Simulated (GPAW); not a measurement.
A 8-layer slab of Nb(100) in an electric field. The cell holds 8 atoms: 8 Nb. Cell: a = 3.300 Å, b = 3.300 Å, c = 25.550 Å, α = 90.0°, β = 90.0°, γ = 90.0°. Vacuum lies along c. The calculation used GPAW, PAW setups; slab in vacuum (and 2 further levels or steps) in GPAW 26.7.0, with mode pw, cutoff 400 eV, PBE, k mesh (10, 10), fermi-dirac smearing, smearing width 0.1 eV, nbands 160, dipole on, probe 4.8 Å in one of its runs. The work function, upper and lower face is 3.617 and 3.740 eV. The dipole along the normal is 0.00739 e Å, the induced dipole per field is 0.963 e Å per V/Å and the out-of-plane polarisability per area, α/(ε0 A) is 16.0 Å. It took 9 runs, 79 min in all on 1 thread of Intel Xeon 6975P-C (Granite Rapids), shared host (the runs of this entry). The field induces 0.963 e Å per V/Å, a polarisable thickness α/(ε0 A) of 16.0 Å beside 11.4 Å between the outermost nuclei. A perfect conductor would give the distance between its two image planes; a dielectric of thickness t gives t(1 - 1/ε). The two faces differ by 0.12 eV, the step that the slab's dipole makes (e p/(ε0 A) gives 0.12 eV), so the dipole layer is needed. The lowest atoms were held at bulk positions, which alone makes the faces unlike. The in-plane lattice was kept as typed, which isn't the functional's own and leaves some strain; spin-orbit coupling and temperature are left out.

[Hosts, paths, dates, database ids (printed as entryN), source tags and the programs' standing remarks are cut or masked in the printed files.]
